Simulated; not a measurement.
## The stack of 1T-SnS2 under 1T-PtSe2, shifted by a third of the diagonal under a gate

Wanted: Fermi level and gate voltage of the stack of 1T-SnS2 under 1T-PtSe2, shifted by a third of the diagonal as it is charged.

Program: an electronic-structure code. Level of theory: plane-wave DFT, PBE-D3(BJ), built-in PAW. Results are calculated unless marked as measured.

This is a report of a sequence of runs, with most program output left out.

## 1. The structure

The cell holds 6 atoms: 2 S, 1 Sn, 2 Se and 1 Pt. Cell: a = 3.725 Å, b = 3.725 Å, c = 45.233 Å, α = 90.0°, β = 90.0°, γ = 120.0°. Regions: layer 1: 1T-SnS2, 3 atoms (2 S and 1 Sn); layer 2: 1T-PtSe2, 3 atoms (2 Se and 1 Pt). Vacuum lies along c.

## 2. Relaxing the slab

The starting cell is a guess, so the in-plane lattice and the atoms are relaxed first, with the slab cut off from its images along the normal.

Contents of input.yaml:

```yaml
crystal:
  lattice:
    - [3.725, 0.0, 0.0]
    - [-1.8625, 3.2259446291, 0.0]
    - [0.0, 0.0, 45.2328846396]
  atoms:
    - { symbol: S, position: [0.6666666667, 0.3333333333, 0.4211537723] }
    - { symbol: Sn, position: [0.0, 0.0, 0.4412184538] }
    - { symbol: S, position: [0.3333333333, 0.6666666667, 0.4612831353] }
    - { symbol: Se, position: [0.0, 0.0, 0.5287119545] }
    - { symbol: Pt, position: [0.3333333333, 0.6666666667, 0.553779091] }
    - { symbol: Se, position: [0.6666666667, 0.3333333333, 0.5788462277] }
  periodic: [true, true, false]
kpoints:
  mp_grid: { grid: [12, 12, 1] }
hamiltonian:
  xc: pbe
  dispersion: d3bj
scf:
  occupations: { method: fermi_dirac, width: 0.05 }
  convergence: { dr2_threshold: 1.0e-09 }
relax:
  f_tol: 0.004
  max_steps: 90
  cell: {}
output:
  write_potential: true
  write_density: true
  volumetric_format: npy
```

On the command line:

```sh
$ dft run input.yaml --threads 4 --pin off --max-ram 12288MiB --backend cpu --events-out ev --progress --plain --runs-dir out
```

It took 2.1 min on 4 threads of Arm Neoverse V2, shared host; peak memory 1.2 GiB; 8.3 min of CPU time.

The steps of the relaxation:

```csv
step,energy less that of the first step (eV),largest force component (eV/Å),volume (Å³)
1,0.0000,5.7496,543.55
2,-2.3506,3.4356,555.11
3,-3.3123,1.6072,554.91
4,-3.5996,0.3144,547.73
5,-3.6624,0.0493,542.49
6,-3.6664,0.1977,532.10
7,-3.6715,0.0407,533.38
8,-3.6717,0.0047,534.19
9,-3.6717,0.0006,534.19
10*,-3.6712,0.0006,534.19
```

Relaxation steps marked * repeat the geometry before them on a plane-wave basis chosen anew for their cell, so energy and pressure can jump there.

The run keeps the 6 symmetry operations that it works with, so distortions that break them were not tested.

```csv
cell as run,before,after,change
a (Å),3.725,3.693,-0.9 %
b (Å),3.725,3.693,-0.9 %
```

The atoms that moved most (Å, along periodic axes as changes of fractional coordinates times the final cell, across vacuum about the mean position):

```csv
atom,dx,dy,dz,length
S1,0.000,0.000,-0.833,0.833
Se6,0.000,0.000,0.463,0.463
S3,0.000,0.000,0.304,0.304
Sn2,0.000,0.000,-0.269,0.269
Pt5,0.000,0.000,0.263,0.263
Se4,0.000,0.000,0.072,0.072
```

The relaxed structure:

```cif
data_structure
_symmetry_space_group_name_H-M 'P 1'
_symmetry_Int_Tables_number 1
_cell_length_a 3.6928
_cell_length_b 3.6928
_cell_length_c 45.2329
_cell_angle_alpha 90.000
_cell_angle_beta 90.000
_cell_angle_gamma 120.000
_cell_volume 534.19
loop_
_atom_site_label
_atom_site_type_symbol
_atom_site_fract_x
_atom_site_fract_y
_atom_site_fract_z
_atom_site_occupancy
S1 S 0.66667 0.33333 0.40274 1
Sn2 Sn 0.00000 0.00000 0.43527 1
S3 S 0.33333 0.66667 0.46799 1
Se4 Se 0.00000 0.00000 0.53031 1
Pt5 Pt 0.33333 0.66667 0.55959 1
Se6 Se 0.66667 0.33333 0.58908 1
```

This step gave:

| Quantity | Value |
| --- | --- |
| energy at zero smearing | -31293.6951 eV |

The lattice constant a goes from 3.725 to 3.693 Å.

## 3. Gated layer, added electrons 0, start network

The slab is cut off from its images along the normal. A charged sheet stands for each gate, the layer takes the opposite charge, and a barrier ahead of the sheet keeps electrons from leaking to it. The uncharged case sets the zero; a dense mesh is needed because few carriers fill a small part of the zone.

The cell differs from the one that the last finished run ended in (c 45.233 → 45.528 Å).

Contents of input.yaml:

```yaml
crystal:
  lattice:
    - [3.6927909325, 0.0, 0.0]
    - [-1.8463954663, 3.1980507584, 0.0]
    - [0.0, 0.0, 45.5283967191]
  atoms:
    - { symbol: S, position: [0.6666666667, 0.3333333333, 0.4074380241] }
    - { symbol: Sn, position: [0.0, 0.0, 0.4397567854] }
    - { symbol: S, position: [0.3333333333, 0.6666666667, 0.4722626076] }
    - { symbol: Se, position: [0.0, 0.0, 0.5341790822] }
    - { symbol: Pt, position: [0.3333333333, 0.6666666667, 0.5632630351] }
    - { symbol: Se, position: [0.6666666667, 0.3333333333, 0.5925619759] }
  periodic: [true, true, false]
  symmetry: { detect: true }
kpoints:
  mp_grid: { grid: [48, 48, 1] }
  band_path:
    path: [[0, 0, 0], [0.5, 0, 0], [0.33333333, 0.33333333, 0], [0, 0, 0]]
    npoints: 16
hamiltonian:
  xc: pbe
  dispersion: d3bj
scf:
  occupations: { method: fermi_dirac, width: 0.02585 }
  convergence: { dr2_threshold: 1.0e-10 }
output:
  forces: true
  eigenvalues: true
  dos: { projected: true, e_range: [-3, 3], de: 0.01 }
  write_potential: true
  write_density: true
  volumetric_format: npy
  elf: true
external_charges:
  - { charge: 0, barrier: 10, axis: 3, height: 31.478, sigma: 0.25 }
```

Elapsed: 3.7 min, on 4 threads; peak memory 3.5 GiB.

Numbers from this step:

* gap along the path: 0.4449 eV
* smallest direct gap along the path: 1.472 eV
* gap, the smaller of path and mesh: 0.4449 eV
* potential beyond the upper barrier and gate, less the barrier, from the Fermi level: 5.313 eV

Running mean over a fixed 2.7 Å (it still follows the layers) of the planar mean; beyond a gate it holds the 10 eV model barrier. Table of electron's electrostatic potential energy less the Fermi level by z:

z (Å), electron's electrostatic potential energy less the Fermi level (eV) and a bar from the least value:
```
        4        5.4 #################
        5        5.4 #################
        6        5.4 #################
        7        5.4 #################
        8        5.4 #################
        9        5.4 #################
       10        5.4 #################
       11        5.4 #################
       12        5.4 #################
       13        5.4 #################
       14        5.4 #################
       15        5.4 #################
       16        5.3 #################
       17        3.5 ###############
       18       -0.6 #########
       19       -3.6 #####
       20       -4.8 ####
       21       -3.7 #####
       22       -1.2 #########
       23        0.4 ###########
       24       -2.1 #######
       25       -7.4 #
       26       -7.8 
       27       -3.8 #####
       28        1.5 ############
       29        4.5 ################
       30        5.5 #################
       31        8.5 #####################
       32       12.2 ##########################
       33       15.2 ##############################
       34       15.3 ##############################
       35       15.3 ##############################
       36       15.3 ##############################
       37       15.3 ##############################
       38       15.3 ##############################
       39       15.3 ##############################
       40       15.3 ##############################
       41       15.3 ##############################
```

The density of states has structure finer than the step of the table below, so its rows give means over 0.2 eV, whole bins alone (the curve runs from -3 to 2.18 eV). Peaks (eV: height): -2.61: 16.2, -1.83: 15.3, -1.76: 10.1, -1.61: 10.4, -0.33: 11.5, 1.08: 16.1, 1.40: 10.1.

Density of states against energy, zero at the Fermi level of the run, which the smearing sets inside the gap; means over each step:

```csv
energy (eV),density of states (states/eV a cell)
-2.8,3.32
-2.6,10.4
-2.4,4.09
-2.2,5.10
-2.0,6.31
-1.8,8.82
-1.6,7.77
-1.4,3.28
-1.2,2.92
-1.0,2.55
-0.8,2.67
-0.6,3.50
-0.4,3.27
-0.2,1.11
0.0,0
0.2,0.344
0.4,0.750
0.6,0.859
0.8,1.04
1.0,3.06
1.2,2.89
1.4,6.45
1.6,2.57
1.8,3.49
2.0,4.74
```

Projected DOS per atom over height of the atomic layer and energy from the Fermi level. Layers: S Sn S Se Pt Se from below.

Ten even steps from '_' (0.00 states/eV) to '@' (5.51 states/eV), each cell a mean:
```
______::..::
______::::::
______......
......::....
......____..
____________
____________
____________
____________
____________
______::__..
______..__::
______....::
______......
______......
::__::......
++__==....::
==__--......
--__--__..__
..__..__==__
..____..@@..
________..__
```
Columns: height of the atomic layer (Å) from 18.6 to 27.0 (not evenly spaced); rows upwards: energy from the Fermi level (eV) from -2.98 to 2.17.

The electronic bands at the labelled points (eV, zero at the Fermi level of the run, which the smearing sets inside the gap):

```csv
point,band 35,band 36,band 37,band 38,band 39,band 40,band 41,band 42
Γ,-1.53,-0.76,-0.33,-0.33,1.18,2.39,2.63,2.63
halfway,-1.50,-0.94,-0.67,-0.54,1.06,1.27,2.21,3.59
M,-2.16,-1.96,-1.75,-1.65,0.20,2.08,2.35,3.40
halfway,-2.08,-1.83,-1.61,-1.30,0.93,1.57,1.92,4.40
K,-2.03,-1.84,-1.35,-1.31,1.08,1.41,1.68,4.67
halfway,-1.78,-1.26,-0.93,-0.38,1.36,1.45,1.64,4.18
Γ,-1.53,-0.76,-0.33,-0.33,1.18,2.39,2.63,2.63
```

Valence density in the ca plane at fractional y = 0.000, with atoms of Sn and Se within 0.2 Å of it. It is the smooth field of the valence electrons, not physical close to the nuclei.

Values in e/Å³, 6 rows by 16 columns, each cell a mean:
```
 0  0  2  5  0  0  1  9  1  0  0  0  0  0  0  0
 0  0  0  0  0  0  0  1  0  0  0  0  0  0  0  0
 0  0  0  0  0  0  0  0  0  1  0  0  0  0  0  0
 0  0  0  0  0  0  0  0  0  0  0  0  0  0  0  0
 0  0  1  1  0  0  0  1  0  0  0  0  0  0  0  0
 0  0  3  7  0  0  1 17  1  0  0  0  0  0  0  0
```
Columns run along c (16.0 Å, from fractional 0.37 to 0.72 of the cell), rows up along a (3.7 Å). Atoms in or near the plane, at fractional coordinates: Sn at (0.44, 0.00), Se at (0.53, 0.00).

ELF in the ca plane at fractional y = 0.000, with atoms of Sn and Se within 0.2 Å of it. It is the smooth field of the valence electrons, not physical close to the nuclei.

Values, 6 rows by 16 columns, each cell a mean:
```
0.00 0.00 0.02 0.10 0.22 0.09 0.22 0.06 0.68 0.59 0.57 0.10 0.06 0.03 0.01 0.00
0.00 0.01 0.16 0.45 0.38 0.25 0.45 0.28 0.33 0.67 0.44 0.27 0.39 0.23 0.04 0.00
0.00 0.04 0.41 0.72 0.54 0.21 0.65 0.59 0.07 0.20 0.29 0.41 0.68 0.51 0.10 0.01
0.00 0.03 0.35 0.68 0.51 0.23 0.62 0.52 0.11 0.33 0.31 0.39 0.63 0.45 0.08 0.00
0.00 0.01 0.09 0.30 0.31 0.23 0.34 0.17 0.46 0.74 0.52 0.20 0.26 0.13 0.02 0.00
0.00 0.00 0.01 0.08 0.20 0.04 0.21 0.05 0.73 0.46 0.55 0.09 0.03 0.01 0.00 0.00
```
Columns run along c (16.0 Å, from fractional 0.33 to 0.68 of the cell), rows up along a (3.7 Å). Atoms in or near the plane, at fractional coordinates: Sn at (0.44, 0.00), Se at (0.53, 0.00).

Electrostatic potential energy in the ca plane at fractional y = 0.000, with atoms of Sn and Se within 0.2 Å of it. With pseudopotentials it is smooth inside the atoms' cores, unlike the true potential.

Ten even steps from '0' (-24 eV) to '9' (0 eV), each cell a mean:
```
99999999998506992278999612420589999999999999
99999999998620320578999840002788999999999999
99999999988763225788999975456778888899999999
99999999987777777777899998887666767899999999
99999999876778888767899999887555656789999999
99999999887777777777899999887656666789999999
99999999988775556778899987677777777899999999
99999999998741002688999862115788888999999999
99999999998503760378999711211689999999999999
99999999998418993268999603530489999999999999
```
Columns run along c (16.0 Å, from fractional 0.33 to 0.68 of the cell; values clipped at the 3rd and 97th percentile), rows up along a (3.7 Å). Atoms in or near the plane, at fractional coordinates: Sn at (0.44, 0.00), Se at (0.53, 0.00).

The gap, the smaller of path and mesh, is 0.445 eV.

## 4. Gated layer, added electrons 1×10¹³ per cm², start atoms

input.yaml, the sections that differ from step 3:

```yaml
total_charge: -0.01181
kpoints:
  mp_grid: { grid: [48, 48, 1] }
output:
  forces: true
  eigenvalues: true
  write_potential: true
  write_density: true
  volumetric_format: npy
external_charges:
  - { charge: 0, barrier: 10, axis: 3, height: 31.478, sigma: 0.25 }
  - { charge: 0.01181, axis: 3, height: 32.978, sigma: 0.5 }
# crystal, hamiltonian, scf: as in step 3
```

Run time: 4.1 min. Hardware: 4 threads; peak memory 3.4 GiB; 16 min of CPU time.

This step gave:

```
energy at zero smearing                                                             : -31293.7501 eV
potential beyond the upper barrier and gate, less the barrier, from the Fermi level : 4.136 eV
```

Against the uncharged case this takes +1.18 V.

## 5. Gated layer, added electrons -1×10¹³ per cm², start atoms

Edit input.yaml of step 4 so:

```diff
@@ -14,3 +14,3 @@
   symmetry: { detect: true }
-total_charge: -0.01181
+total_charge: 0.01181
 kpoints:
@@ -31,2 +31,2 @@
   - { charge: 0, barrier: 10, axis: 3, height: 31.478, sigma: 0.25 }
-  - { charge: 0.01181, axis: 3, height: 32.978, sigma: 0.5 }
+  - { charge: -0.01181, axis: 3, height: 32.978, sigma: 0.5 }
```

Wall time 4.1 min (4 threads); peak memory 3.4 GiB; 16 min of CPU time.

Against the uncharged case this takes -1.07 V.

## 6. Gated layer, added electrons 3×10¹³ per cm², start atoms

Edit input.yaml of step 5 so:

```diff
@@ -14,3 +14,3 @@
   symmetry: { detect: true }
-total_charge: 0.01181
+total_charge: -0.035429
 kpoints:
@@ -31,2 +31,2 @@
   - { charge: 0, barrier: 10, axis: 3, height: 31.478, sigma: 0.25 }
-  - { charge: -0.01181, axis: 3, height: 32.978, sigma: 0.5 }
+  - { charge: 0.035429, axis: 3, height: 32.978, sigma: 0.5 }
```

Elapsed: 4.1 min, on 4 threads; peak memory 3.4 GiB; 16 min of CPU time.

Against the uncharged case this takes +3.17 V.

## 7. Gated layer, added electrons -3×10¹³ per cm², start atoms

Edit input.yaml of step 6 so:

```diff
@@ -14,3 +14,3 @@
   symmetry: { detect: true }
-total_charge: -0.035429
+total_charge: 0.035429
 kpoints:
@@ -31,2 +31,2 @@
   - { charge: 0, barrier: 10, axis: 3, height: 31.478, sigma: 0.25 }
-  - { charge: 0.035429, axis: 3, height: 32.978, sigma: 0.5 }
+  - { charge: -0.035429, axis: 3, height: 32.978, sigma: 0.5 }
```

The job ended after 3.8 min (4 threads; peak memory 3.4 GiB; 15 min of CPU time).

Against the uncharged case this takes -2.88 V.

## 8. Gated layer, added electrons 10×10¹³ per cm²

input.yaml, the sections that differ from step 7:

```yaml
total_charge: -0.118097
kpoints:
  mp_grid: { grid: [48, 48, 1] }
  band_path:
    path: [[0, 0, 0], [0.5, 0, 0], [0.33333333, 0.33333333, 0], [0, 0, 0]]
    npoints: 16
output:
  forces: true
  eigenvalues: true
  dos: { projected: true, e_range: [-3, 3], de: 0.01 }
  write_potential: true
  write_density: true
  volumetric_format: npy
  elf: true
external_charges:
  - { charge: 0, barrier: 10, axis: 3, height: 31.478, sigma: 0.25 }
  - { charge: 0.118097, axis: 3, height: 32.978, sigma: 0.5 }
# crystal, hamiltonian, scf: as in step 7
```

Run time: 4.1 min. Hardware: 4 threads; peak memory 3.4 GiB; 16 min of CPU time.

Running mean over a fixed 2.7 Å (it still follows the layers) of the planar mean; beyond a gate it holds the 10 eV model barrier. The electron's electrostatic potential energy less the Fermi level by z:

```csv
z (Å),electron's electrostatic potential energy less the Fermi level (eV)
4,5.18
5,5.18
6,5.18
7,5.18
8,5.18
9,5.18
10,5.18
11,5.18
12,5.18
13,5.18
14,5.18
15,5.18
16,5.07
17,3.23
18,-0.868
19,-3.84
20,-5.02
21,-4.04
22,-1.63
23,-0.280
24,-3.03
25,-8.41
26,-8.89
27,-4.98
28,-0.115
29,1.87
30,1.30
31,2.66
32,4.68
33,6.40
34,5.97
35,5.87
36,5.86
37,5.86
38,5.86
39,5.86
40,5.86
41,5.86
```

Against the uncharged case this takes +9.45 V.

## 9. Gated layer, added electrons -10×10¹³ per cm²

Edit input.yaml of step 8 so:

```diff
@@ -14,3 +14,3 @@
   symmetry: { detect: true }
-total_charge: -0.118097
+total_charge: 0.118097
 kpoints:
@@ -36,2 +36,2 @@
   - { charge: 0, barrier: 10, axis: 3, height: 31.478, sigma: 0.25 }
-  - { charge: 0.118097, axis: 3, height: 32.978, sigma: 0.5 }
+  - { charge: -0.118097, axis: 3, height: 32.978, sigma: 0.5 }
```

The job ended after 5 min (4 threads; peak memory 3.4 GiB).

Against the uncharged case this takes -9.24 V.

## 10. The series together

This step: plane-wave DFT, PBE-D3(BJ), built-in PAW; charging by gates.

The potential behind each gate is read from every run and counted from the uncharged case.

Voltage on the gate against the layer's Fermi level, from the uncharged case. The gate voltage by added electrons:

```csv
added electrons (10¹³ per cm²),gate voltage (V)
-10.00,-9.24
-3.00,-2.88
-1.00,-1.07
0.00,0
1.00,1.18
3.00,3.17
10.00,9.45
```

Charge step over voltage step between neighbouring densities. Table of total capacitance by added electrons:

```csv
added electrons (10¹³ per cm²),total capacitance (µF/cm²)
-6.50,1.77
-2.00,1.77
-0.50,1.49
0.50,1.36
2.00,1.61
6.50,1.79
```

Work function of the face away from the gate. The work function of the far face by added electrons:

```csv
added electrons (1e13 /cm²),work function of the far face (eV)
-10.00,5.59
-3.00,5.62
-1.00,5.61
0.00,5.44
1.00,5.25
3.00,5.22
10.00,5.18
```

By hand: 10¹³ electrons per cm² are 0.001 e/Å², which by Gauss's law end a field of 0.181 V/Å. At 10×10¹³ holes per cm² the field towards a gate is 1.810 V/Å, which over the 6 Å from the outer atoms would drop 10.86 V; the run needs 9.24 V.

## 11. Relaxing the charged layer, added electrons -10×10¹³ per cm²

This step: plane-wave DFT, PBE-D3(BJ), built-in PAW.

The charged layer is pulled towards the gate and its bonds change, so the atoms are relaxed with one height held.

input.yaml, the sections that differ from step 9:

```yaml
kpoints:
  mp_grid: { grid: [18, 18, 1] }
scf:
  occupations: { method: fermi_dirac, width: 0.05 }
  convergence: { dr2_threshold: 1.0e-09 }
relax:
  f_tol: 0.003
  max_steps: 50
  constraints: [{ site: 3, fix: z }]
output:
  write_potential: true
  write_density: true
  volumetric_format: npy
# crystal, total_charge, hamiltonian, external_charges: as in step 9
```

Elapsed: 2.1 min, on 4 threads; peak memory 1.3 GiB; 8 min of CPU time.

(Continued in part 2 of 2.)

[Logs are printed without paths, hosts, clocks, repeated set-up lines and the standing remarks that a program may print on its own settings, such as how far it seeks lower states.]

[Hosts, paths, dates, database ids (printed as entryN), source tags and the programs' standing remarks are cut or masked in the printed files.]

[Maps of the electrostatic potential energy from the program leave out the sawtooth potential of an applied field or a dipole correction, so their vacuum need not be flat; planar profiles and work functions include it.]
